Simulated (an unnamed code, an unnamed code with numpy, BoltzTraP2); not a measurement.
# CsCuCl2 (invented, CuAu-ordered zincblende type): band edges, effective masses and transport, part 2 of 2

How do electrons and holes move in CsCuCl2 (invented, CuAu-ordered zincblende type)? Find the band edges, their curvature and the transport coefficients against doping.

unnamed code; DFT LDA, scalar-relativistic, plane waves, PAW.

So far. Step 6 (Band mesh and path): On this path the gap is indirect, 1.01 eV, with the valence top between M and Γ and the conduction bottom at Γ. The least direct gap is 1.15 eV. Step 8 (Effective masses): The refined gap is 1.004 eV, 5 meV under the value on the ground-state mesh, which misses an extremum. Spin–orbit coupling is left out, and with these heavy atoms it can move the edges and change the masses.

### Step 9. Boltzmann transport at constant relaxation time

The bands are interpolated by star functions and summed on a fine mesh. With rigid bands and one relaxation time τ, the Seebeck coefficient is free of τ and the conductivities scale with it.

This step: DFT LDA, scalar-relativistic, plane waves, PAW (unnamed code with numpy post-processing).

This step gave:

```
hole density-of-states mass at 300 K     : 13.3 m_e, all valleys
electron density-of-states mass at 300 K : 0.393 m_e, all valleys; rough where light
gap used                                 : 1.004 eV
```

Rigid bands, constant relaxation time; rows that the mesh does not resolve are left out; y agrees with x. Transport, by row, the first 40 of 48 rows:

```tsv
T (K)	doping (cm^-3, + holes)	mu - E_VBM (eV)	S x (uV/K)	S z (uV/K)	sigma/tau x (1/(Ω m s))	sigma/tau z (1/(Ω m s))	kappa_e/tau x (W/(m K s))	kappa_e/tau z (W/(m K s))	S² sigma/tau x (W/(m K² s))	S² sigma/tau z (W/(m K² s))	R_H, B along z (cm³/C)	Lorenz number (1e-8 V²/K²)	conductivity mass (m_e)	minority/majority carriers	mean S with tau ~ 1/DOS (uV/K)
300	-1.00e21	1.719	-15.3	-12.3	4.93e19	3.44e19	3.60e14	2.48e14	1.15e10	5.19e9	-0.00573	2.43	0.635	1.60e-29	-2.1
300	-3.00e20	1.368	-29.7	-28.7	1.83e19	1.38e19	1.32e14	9.92e13	1.61e10	1.14e10	-0.0204	2.4	0.503	4.20e-23	-12.3
300	-1.00e20	1.189	-56.9	-56.6	6.80e18	5.22e18	4.70e13	3.61e13	2.20e10	1.67e10	-0.062	2.3	0.449	1.30e-19	-33
300	-3.00e19	1.084	-112.5	-112.6	2.17e18	1.68e18	1.38e13	1.06e13	2.75e10	2.12e10	-0.208	2.11	0.421	2.50e-17	-77.2
300	-1.00e19	1.031	-186.5	-186.9	7.44e17	5.73e17	4.37e12	3.36e12	2.59e10	2.00e10	-0.623	1.96	0.41	5.90e-16	-140.1
300	-3.00e18	0.9901	-281.6	-282.2	2.26e17	1.73e17	1.28e12	9.79e11	1.79e10	1.38e10	-2.08	1.89	0.406	9.40e-15	-229.3
300	-1.00e18	0.9588	-373.6	-374.3	7.54e16	5.79e16	4.22e11	3.23e11	1.05e10	8.11e9	-6.24	1.86	0.405	9.50e-14	-319.4
300	-1.00e17	0.898	-570.8	-571.5	7.56e15	5.80e15	4.20e10	3.22e10	2.46e9	1.89e9	-62.4	1.85	0.404	1.00e-11	-515.7
300	1.00e17	0.2431	995	998.8	7.55e14	2.32e14	2.77e9	8.28e8	7.47e8	2.31e8	22.8	1.22	4.85	1.00e-11	989.6
300	1.00e18	0.1836	796.6	800.3	7.55e15	2.32e15	2.77e10	8.28e9	4.79e9	1.49e9	2.28	1.22	4.85	1.00e-13	791.2
300	3.00e18	0.1552	701.9	705.7	2.26e16	6.96e15	8.31e10	2.48e10	1.12e10	3.47e9	0.758	1.22	4.85	1.10e-14	696.5
300	1.00e19	0.124	598.2	601.9	7.54e16	2.32e16	2.77e11	8.28e10	2.70e10	8.40e9	0.227	1.22	4.86	1.00e-15	592.9
300	3.00e19	0.0955	503.5	507.3	2.26e17	6.95e16	8.31e11	2.48e11	5.73e10	1.79e10	0.0753	1.22	4.86	1.10e-16	498.6
300	1.00e20	0.0638	399.9	403.8	7.51e17	2.31e17	2.77e12	8.26e11	1.20e11	3.77e10	0.0221	1.22	4.88	9.70e-18	396.1
300	3.00e20	0.0339	305.6	309.6	2.23e18	6.88e17	8.32e12	2.47e12	2.08e11	6.59e10	0.00696	1.24	4.93	1.00e-18	304.7
300	1.00e21	-0.0024	202.9	206.8	7.18e18	2.23e18	2.79e13	8.12e12	2.96e11	9.55e10	0.00158	1.28	5.09	7.50e-20	211.3
600	-1.00e21	1.713	-30.8	-22.7	4.90e19	3.38e19	7.10e14	4.61e14	4.64e10	1.75e10	-0.00574	2.38	0.641	1.20e-14	-4.2
600	-3.00e20	1.36	-58.6	-56.4	1.80e19	1.36e19	2.49e14	1.85e14	6.19e10	4.32e10	-0.0204	2.29	0.51	3.60e-11	-27.3
600	-1.00e20	1.176	-107.1	-106	6.64e18	5.09e18	8.46e13	6.41e13	7.62e10	5.72e10	-0.062	2.12	0.46	3.80e-9	-68.4
600	-3.00e19	1.057	-185.9	-185.3	2.09e18	1.61e18	2.46e13	1.87e13	7.23e10	5.53e10	-0.208	1.95	0.437	1.30e-7	-139.1
600	-1.00e19	0.9824	-271.8	-271.4	7.10e17	5.46e17	8.04e12	6.12e12	5.25e10	4.03e10	-0.623	1.88	0.43	1.60e-6	-220.5
600	-3.00e18	0.9137	-372.2	-372	2.15e17	1.65e17	2.39e12	1.82e12	2.97e10	2.28e10	-2.08	1.85	0.427	2.00e-5	-318.9
600	-1.00e18	0.855	-465.9	-465.7	7.17e16	5.51e16	7.97e11	6.06e11	1.56e10	1.20e10	-6.23	1.85	0.426	1.90e-4	-412
600	-1.00e17	0.7361	-659	-660.8	7.32e15	5.62e15	1.11e11	7.04e10	3.18e9	2.46e9	-61	2.4	0.425	0.018	-608
600	1.00e17	0.5294	687.3	321.7	7.80e14	2.98e14	2.86e11	1.70e11	3.68e8	30800000	-107	66.5	4.64	0.018	-878.6
600	1.00e18	0.4113	839.4	820.5	6.35e15	1.92e15	7.75e10	3.42e10	4.47e9	1.29e9	-1.35	2.16	5.79	1.90e-4	439.5
600	3.00e18	0.3545	748.7	735.8	1.90e16	5.73e15	1.40e11	3.29e10	1.07e10	3.10e9	-0.409	1.2	5.8	2.10e-5	716
600	1.00e19	0.2922	645.4	633.1	6.33e16	1.91e16	4.33e11	8.30e10	2.64e10	7.65e9	-0.122	1.09	5.8	1.90e-6	665.7
600	3.00e19	0.2353	550.7	538.5	1.90e17	5.72e16	1.29e12	2.42e11	5.76e10	1.66e10	-0.041	1.08	5.81	2.10e-7	576
600	1.00e20	0.1725	446.9	434.5	6.32e17	1.90e17	4.31e12	8.04e11	1.26e11	3.59e10	-0.0128	1.08	5.82	1.90e-8	472.9
600	3.00e20	0.1141	352	339.1	1.88e18	5.67e17	1.30e13	2.41e12	2.33e11	6.52e10	-0.00477	1.09	5.85	2.00e-9	378.7
600	1.00e21	0.0462	247.5	232.8	6.16e18	1.85e18	4.45e13	8.07e12	3.77e11	1.00e11	-0.00197	1.14	5.97	1.60e-10	276
900	-1.00e21	1.703	-46.5	-31	4.86e19	3.27e19	1.04e15	6.06e14	1.05e11	3.14e10	-0.00574	2.3	0.651	1.20e-9	-7
900	-3.00e20	1.347	-86	-81.9	1.77e19	1.32e19	3.50e14	2.51e14	1.31e11	8.88e10	-0.0203	2.17	0.521	4.10e-7	-43.6
900	-1.00e20	1.153	-147.7	-145.3	6.44e18	4.91e18	1.17e14	8.65e13	1.40e11	1.04e11	-0.0619	2	0.475	1.50e-5	-99.8
900	-3.00e19	1.013	-235.8	-234.1	2.01e18	1.54e18	3.46e13	2.57e13	1.12e11	8.45e10	-0.207	1.9	0.456	3.00e-4	-183.2
900	-1.00e19	0.9144	-324.8	-323.6	6.82e17	5.22e17	1.18e13	8.62e12	7.19e10	5.47e10	-0.62	1.9	0.45	0.0032	-270.4
900	-3.00e18	0.8186	-419.7	-421.3	2.13e17	1.63e17	4.82e12	2.97e12	3.75e10	2.89e10	-1.99	2.38	-	0.036	-368.5
900	-1.00e18	0.7482	-473.7	-489.7	8.89e16	6.73e16	4.59e12	1.91e12	1.99e10	1.61e10	-4.71	5.03	-	0.22	-445.2
900	-1.00e17	0.6951	-459.4	-521.2	4.75e16	3.48e16	6.64e12	2.16e12	1.00e10	9.46e9	-8.4	13.2	-	0.85	-502.6
```

Mean of the diagonal. Seebeck coefficient against p-type doping:

```tsv
p-type doping (cm^-3)	300 K (μV/K)	600 K (μV/K)	900 K (μV/K)
1.0e17	996	565	-466
1.0e18	798	833	-294
3.0e18	703	744	201
1.0e19	599	641	573
3.0e19	505	547	558
1.0e20	401	443	464
3.0e20	307	348	369
1.0e21	204	243	264
```

The density of states has structure finer than the step of the table below, so its rows give means over 0.2 eV, whole bins alone (the curve runs from -1.5 to 2.5 eV). Peaks (eV: height): -1.34: 16.2, -1.18: 16.7, -1.12: 20.7, -0.94: 7.87, -0.66: 10.4, -0.06: 10.3.

Table of density of states by energy, zero at the valence-band maximum; means over each step:

```tsv
energy (eV)	density of states (states/eV/cell)
-1.4	5.16
-1.2	14.7
-1.0	5.90
-0.8	4.54
-0.6	7.42
-0.4	4.25
-0.2	4.24
0.0	3.84
0.2	0
0.4	0
0.6	0
0.8	0
1.0	0.0202
1.2	0.102
1.4	0.174
1.6	0.256
1.8	0.360
2.0	0.516
2.2	0.657
2.4	0.971
```

The hot, lightly doped rows show conduction by both carriers. Its onset is set by the gap, which a semilocal level does not get right.

Settings: bands on 14×14×10 points, 1383 star functions (5 a point), sums on 88×88×50; no shift of the gap.

The thermal density-of-states mass of electrons, 0.39 mₑ, agrees with 0.39 mₑ from the curvature and the valley count.

### Step 10. The same bands in BoltzTraP2

BoltzTraP2 reads the same dense bands, as an independent check.

This step: DFT LDA, scalar-relativistic, plane waves, PAW; rigid bands, constant relaxation time (BoltzTraP2 26.3.1).

Run with:

```
$ btp2 -vv -n 2 interpolate -m 3 -e -0.1 -E 0.1 boltztrap.boltztrap
$ btp2 -vv -n 2 integrate interpolation.bt2 300:801:250
```

Elapsed: 3.5 s, on 2 threads of Intel Xeon Platinum 8375C at 2.90GHz (Ice Lake), shared host; peak memory 0.69 GiB; 3.7 s of CPU time.

Resolved: 1.6 or more steps of the interpolation mesh to the thermal or Fermi wavevector, and some 400 points in the thermal shell; interpolated between the rows of .condtens and .halltens to the stated doping; y agrees with x. Transport, by row:

```tsv
T (K)	doping (cm^-3, + holes)	mu - E_VBM (eV)	S x (uV/K)	S z (uV/K)	sigma/tau x (1/(Ω m s))	sigma/tau z (1/(Ω m s))	kappa_e/tau x (W/(m K s))	kappa_e/tau z (W/(m K s))	R_H xyz, B along z (cm³/C)	resolved by the mesh
300	-1.00e21	1.719	-16.8	-15.9	5.25e19	3.53e19	3.34e14	2.43e14	-0.00535	no
300	-3.00e20	1.368	-35.2	-23.2	1.91e19	1.38e19	1.25e14	9.90e13	-0.0198	no
300	-1.00e20	1.189	-64.3	-53.1	6.80e18	5.30e18	4.64e13	3.46e13	-0.0619	no
300	-3.00e19	1.086	-121.2	-109.1	2.22e18	1.75e18	1.31e13	1.05e13	-0.204	no
300	-1.00e19	1.032	-187.1	-192.2	7.35e17	5.80e17	4.71e12	3.22e12	-0.632	no
300	-1.00e18	0.9591	-372.5	-385.7	7.47e16	5.52e16	4.33e11	2.98e11	-6.32	no
300	1.00e18	0.1836	795.7	798.7	7.54e15	2.35e15	2.78e10	8.38e9	2.29	yes
300	1.00e19	0.124	597.4	600.3	7.54e16	2.35e16	2.80e11	8.40e10	0.229	yes
300	3.00e19	0.0954	502.8	505.7	2.26e17	7.04e16	8.40e11	2.52e11	0.0758	yes
300	1.00e20	0.0637	399.3	402.2	7.50e17	2.34e17	2.80e12	8.37e11	0.0223	yes
300	3.00e20	0.0339	305.1	308.1	2.23e18	6.95e17	8.39e12	2.49e12	0.00697	yes
300	1.00e21	-0.0026	202.7	205.5	7.16e18	2.25e18	2.81e13	8.17e12	0.00155	yes
550	-1.00e21	1.714	-28.7	-20.7	4.95e19	3.42e19	6.40e14	4.29e14	-0.0057	yes
550	-3.00e20	1.362	-55.3	-50.1	1.83e19	1.36e19	2.26e14	1.73e14	-0.0202	no
550	-1.00e20	1.178	-98.4	-98.6	6.70e18	5.09e18	7.86e13	6.02e13	-0.0619	no
550	-3.00e19	1.063	-176.6	-174.1	2.13e18	1.64e18	2.25e13	1.75e13	-0.206	no
550	-1.00e19	0.9927	-262.1	-260.9	7.20e17	5.56e17	7.41e12	5.60e12	-0.621	no
550	-1.00e18	0.8746	-455.4	-456.4	7.24e16	5.56e16	7.35e11	5.43e11	-6.23	no
550	1.00e18	0.3725	837.4	826.8	6.46e15	1.98e15	4.42e10	1.17e10	-0.767	yes
550	1.00e19	0.2633	639.7	629.8	6.46e16	1.98e16	4.00e11	8.20e10	-0.0754	yes
550	3.00e19	0.211	545.1	535.1	1.94e17	5.94e16	1.20e12	2.45e11	-0.0257	yes
550	1.00e20	0.1534	441.3	431.2	6.44e17	1.97e17	4.01e12	8.18e11	-0.00824	yes
550	3.00e20	0.0998	346.4	335.9	1.92e18	5.88e17	1.21e13	2.45e12	-0.00327	yes
550	1.00e21	0.0372	241.9	229.7	6.26e18	1.91e18	4.12e13	8.18e12	-0.00155	yes
800	-1.00e21	1.707	-41.6	-27.8	4.88e19	3.33e19	9.29e14	5.64e14	-0.00575	yes
800	-3.00e20	1.352	-77.4	-73.1	1.79e19	1.34e19	3.15e14	2.32e14	-0.0203	yes
800	-1.00e20	1.161	-134.4	-133.3	6.52e18	4.97e18	1.07e14	7.97e13	-0.0619	no
800	-3.00e19	1.03	-220.8	-219.2	2.05e18	1.57e18	3.11e13	2.36e13	-0.206	yes
800	-1.00e19	0.9391	-309.8	-308.5	6.94e17	5.32e17	1.03e13	7.74e12	-0.62	yes
800	-1.00e18	0.7767	-495	-498.1	7.35e16	5.62e16	1.68e12	9.73e11	-5.87	yes
800	1.00e18	0.5652	280.7	-119.9	9.71e15	4.43e15	4.78e12	2.21e12	-16.8	yes
800	1.00e19	0.4097	655	614	5.98e16	1.72e16	1.33e12	6.41e11	-0.295	yes
800	3.00e19	0.3338	569.2	542.4	1.78e17	5.08e16	1.97e12	4.32e11	-0.0865	yes
800	1.00e20	0.2502	466.4	441	5.93e17	1.69e17	5.79e12	8.64e11	-0.0259	yes
800	3.00e20	0.1728	371.6	345.8	1.77e18	5.02e17	1.73e13	2.45e12	-0.00902	yes
800	1.00e21	0.0836	267.2	239.2	5.82e18	1.63e18	5.90e13	8.18e12	-0.00312	yes
```

Where its mesh resolves the carriers it lies within 2 µV/K of the own sums, in the mean over directions.

### Step 11. Outcome

- gap: 1.004 eV, indirect
- valence-band maximum: Γ–M at 0.29
- conduction-band minimum: Γ
- electron masses (mₑ): 0.355, 0.355, 0.459
- hole masses (mₑ): 1.7, 6.53, 7.63
- hole valleys: 4
- Seebeck coefficient at 300 K, n-type 1e19 cm⁻³ (x, y, z): -186, -186, -187 µV/K
- Seebeck coefficient at 300 K, p-type 1e19 cm⁻³ (x, y, z): 598, 598, 602 µV/K

CsCuCl2 (invented, CuAu-ordered zincblende type) has an indirect gap of 1.00 eV at this level, from Γ–M at 0.29 to Γ, with conductivity masses of 0.38 mₑ (from the curvature) for electrons and 3.4 mₑ for holes. At 1e20 cm⁻³ and 300 K the power factor over τ is larger for holes, by a factor of 4.6; equal relaxation times are assumed, which favours heavy bands. At low doping and high temperature, carriers excited across this gap cut the Seebeck coefficient and raise the Lorenz number. BoltzTraP2 and the finer own interpolation differ by 1 µV/K in the median over 6 shared points, 1 at most. Between 1e17 and 1e18 cm⁻³ the Seebeck coefficient of holes falls by 198 µV/K, the (k/e) ln 10 = 198 µV/K a decade of a non-degenerate gas. At 300 K and 1e18 cm⁻³ the holes give a Lorenz number of 1.22e-8 V²/K², against 1.86e-8 for one parabolic band: bands that are flat along one direction or narrow against kT pull it down (1.49e-8 in two dimensions). Holes this heavy tend to trap themselves as small polarons, for which band transport fails. Semilocal functionals usually give gaps that are too small, and light masses that are too light along with them. Spin–orbit coupling is left out, which can shift and split bands of the heavier elements. The structure was built on a prototype and is not known to exist; its stability against other structures was not tested.

[Launcher and loader lines and one remark on files are left out of these logs.]

[Logs are printed without paths, hosts, clocks, repeated set-up lines and the standing remarks that a program may print on its own settings, such as how far it seeks lower states.]

[Hosts, paths, dates, database ids (printed as entryN), source tags and the programs' standing remarks are cut or masked in the printed files.]
